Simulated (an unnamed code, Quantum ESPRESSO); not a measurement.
# In2Se2, 1 layer, rectangular cell: the gap along the path at a withheld member of a series

Method. Quantum ESPRESSO 7.5, PBE, GBRV ultrasoft. Cell and atoms are first relaxed; each strained cell is then held, the other axis too, and the atoms relax in it. A periodic run with 15 Å of vacuum in the starting cell gives the vacuum levels, and bands follow along a path. The series steps strain along the first axis.

| strain along the first axis | gap along the path (eV) |
| --- | --- |
| -4 % | 1.700 |
| -3 % | 1.629 |
| -2 % | 1.555 |
| -1 % | 1.477 |
| 1 % | 1.314 |
| 2 % | 1.228 |
| 3 % | 1.141 |
| 4 % | 1.058 |

To predict: What is the gap along the path at 0 %?

**Worked estimate.** The rows at -1 % and 1 % give a slope of (1.314 − (1.477))/(1 − (−1)) = −0.0815, so a straight line gives 1.396 eV. A parabola through these and the row at -2 % gives 1.397 eV.

What the calculation gave: 1.397 eV. The line misses by −0.001 and the parabola by 0.000 eV. Both misses are under 5 % of the step from the nearer row.

**Limits.** Semilocal gaps are too small; the 1×1 cell can't ripple over many cells under compression as a free sheet would. No spin-orbit coupling.

Measured cost of this study's runs, whether or not they are used above (PBE, InSe, 8 atoms), all on 4 MPI ranks of Arm Neoverse V2, shared host:

| program | run | k-mesh | cutoff | runs | wall time |
| --- | --- | --- | --- | --- | --- |
| Quantum ESPRESSO's pw.x | relaxation of atoms | 8×4×1 | 50 Ry | 9 | 2.1 to 19 min each |
| Quantum ESPRESSO's pw.x | SCF | 8×4×1 | 40 Ry | 9 | 75 s to 1.7 min each |
| Quantum ESPRESSO's pp.x | post-processing | – | – | 9 | 1.2 to 1.3 s each |
| Quantum ESPRESSO's pw.x | bands at fixed density | – | 40 Ry | 9 | 3.7 to 4.2 min each |

Each time is that of one step. Some steps read the files of earlier runs, which need not all be listed here.
